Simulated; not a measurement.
## SnSe2 (model cell, started as rutile), mode at Γ of 57.9i cm⁻¹, pattern of space group no. 38: energy from the parent against largest atomic shift, fitted and tested on a withheld row

System: SnSe2 (model cell, started as rutile), mode at Γ of 57.9i cm⁻¹, pattern of space group no. 38, 2 Sn and 4 Se in the cell. Cell as run: a = 6.484, b = 6.484, c = 3.970 Å, angles 90.0, 90.0, 90.0°, 6 atoms. From the study “SnSe2 (model cell, started as rutile): a soft mode frozen in”.

Method: DFT r2SCAN, scalar-relativistic, plane waves, PAW. Settings shared by all rows: cutoff 500 eV, Methfessel-Paxton occupations, smearing width 0.2 eV. Each path keeps the symmetry of its pattern, so a lower phase may lie along a pattern not tried. Spin-orbit coupling is left out, which can matter for the heavy elements here. The starting cell was built on a prototype and not taken from a measurement, so the phase need not exist.

Results; the value marked ? is withheld:

```csv
largest atomic shift (Å),energy from the parent (meV/atom)
0,0.00
0.04,-0.42
0.08,-1.62
0.14,?
0.22,-8.33
0.32,-7.66
0.45,17.38
```

**Question.** Choose a law, fit it, and give the withheld energy from the parent (largest atomic shift = 0.14 Å).

**Law.** Measured from the parent, where it is zero, the energy is expanded in even powers of the amplitude, as for a mode whose two signs are alike. In symbols, E = c2 u² + c4 u⁴ + c6 u⁶, with energy from the parent in meV/atom.

**Fit.** Least squares on 5 rows gives c2 = -265.679, c4 = 1995.15 and c6 = -1280.57.

| largest atomic shift (Å) | computed | fit | computed − fit |
| --- | --- | --- | --- |
| 0.04 | -0.42 | -0.420 | 0.000 |
| 0.08 | -1.62 | -1.619 | -0.001 |
| 0.22 | -8.33 | -8.330 | 0.000 |
| 0.32 | -7.66 | -7.660 | 0.000 |
| 0.45 | 17.38 | 17.380 | 0.000 |

The quadratic term is negative, so the parent is unstable along this mode; the fit's minimum lies at u = 0.267 Å, 9.26 meV/atom down.

**Prediction.** At largest atomic shift = 0.14 Å the law predicts -4.450 meV/atom. The computed value is -4.45 meV/atom, within one unit of its last digit of the prediction. The row lies between fitted rows, so this is an interpolation. The miss is of the size of the rounding of the printed values.

Measured cost of this study's runs, whether or not they are used above (r2SCAN, SnSe2, 6 atoms, cutoff 500 eV), all on 8 threads of Arm Neoverse V2, shared host:

| run | k-mesh | runs | wall time |
| --- | --- | --- | --- |
| SCF | 4×4×4 | 1 | 3.2 s |
| cell relaxation | 6×6×8 | 1 | 57 s |
| cell relaxation | 6×6×10 | 1 | 15 s |
| cell relaxation | 6×6×12 | 2 | 40 s to 6.1 min each |
| DFPT phonons | 6×6×12 | 1 | 9.6 min |
| SCF | 6×6×12 | 14 | 8.4 to 24 s each |
| cell relaxation | 6×4×4 | 1 | 40 s |
| DFPT phonons | 6×4×4 | 1 | 9.4 min |

[Logs are printed without paths, hosts, clocks, repeated set-up lines and the standing remarks that a program may print on its own settings, such as how far it seeks lower states.]

[Hosts, paths, dates, database ids (printed as entryN), source tags and the programs' standing remarks are cut or masked in the printed files.]
